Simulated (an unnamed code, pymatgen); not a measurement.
**What cell gives these lines?**

A single-phase powder gives the lines below with neutrons of λ = 2.41 Å. Its formula is VRuC2. Its calculated density is 7.67 g/cm³.

Simulated with pymatgen: kinematic powder neutron diffraction, constant wavelength, bound coherent scattering lengths of natural elements, Lorentz factor 1/(sin² θ cos θ), nuclear scattering alone; no thermal factor. Listed are lines of intensity 0.1 or more between 10° and 90°.

```csv
2θ (°),d (Å),I
32.777,4.2709,24.2
47.584,2.9870,24.8
58.983,2.4477,28.1
68.706,2.1354,50.8
69.573,2.1121,100.0
79.059,1.8932,23.6
87.842,1.7372,21.3
```

Find the lattice, the cell and the symmetry.

A cell with tetragonal axes accounts for every line: 1/d² = (h² + k²)/a² + l²/c². Least squares over the listed lines gives 1/a² = 0.112083 and 1/c² = 0.054824 Å⁻².

| 2θ (°) | 1/d² obs | hkl | 1/d² calc |
| --- | --- | --- | --- |
| 32.777 | 0.05483 | 001 | 0.05482 |
| 47.584 | 0.11208 | 100 | 0.11208 |
| 58.983 | 0.16691 | 101 | 0.16691 |
| 68.706 | 0.21930 | 002 | 0.21930 |
| 69.573 | 0.22416 | 110 | 0.22417 |
| 79.059 | 0.27899 | 111 | 0.27899 |
| 87.842 | 0.33138 | 102 | 0.33138 |

Cell: a = 2.9870 Å, c = 4.2708 Å; volume 38.1 Å³.

In the true structure no condition holds for general hkl: the lattice is primitive. The space group sets no further condition on zones or rows. Absences alone leave P4, P-4, P4/m, P422, P4mm, P-42m, P-4m2 and P4/mmm; intensities must choose among them.

Z = ρV/(1.6605 M) = 7.67 × 38.1/(1.6605 × 176.03) = 1.00, so Z = 1.

Structure used (VRuC2, P4/mmm (no. 123)):

```csv
site,atom,x,y,z
1a,Ru,0,0,0
1d,V,1/2,1/2,1/2
1c,C,1/2,1/2,0
1b,C,0,0,1/2
```

A made-up structure: cell and coordinates come from a PBE relaxation of a made-up starting structure.

Run times and hardware (VRuC2), all on 4 threads of Arm Neoverse V2, shared host:

| program | run | level | atoms | k-mesh | cutoff | wall time |
| --- | --- | --- | --- | --- | --- | --- |
| pymatgen | neutron powder pattern | – | – | – | – | 1.1 s |
| unnamed code | cell relaxation | PBE, spin-polarised | 4 | 9×9×7 | 420 eV | 13 s |

[Logs are printed without paths, hosts, clocks, repeated set-up lines and the standing remarks that a program may print on its own settings, such as how far it seeks lower states.]

[A formula made up here can match a known compound.]
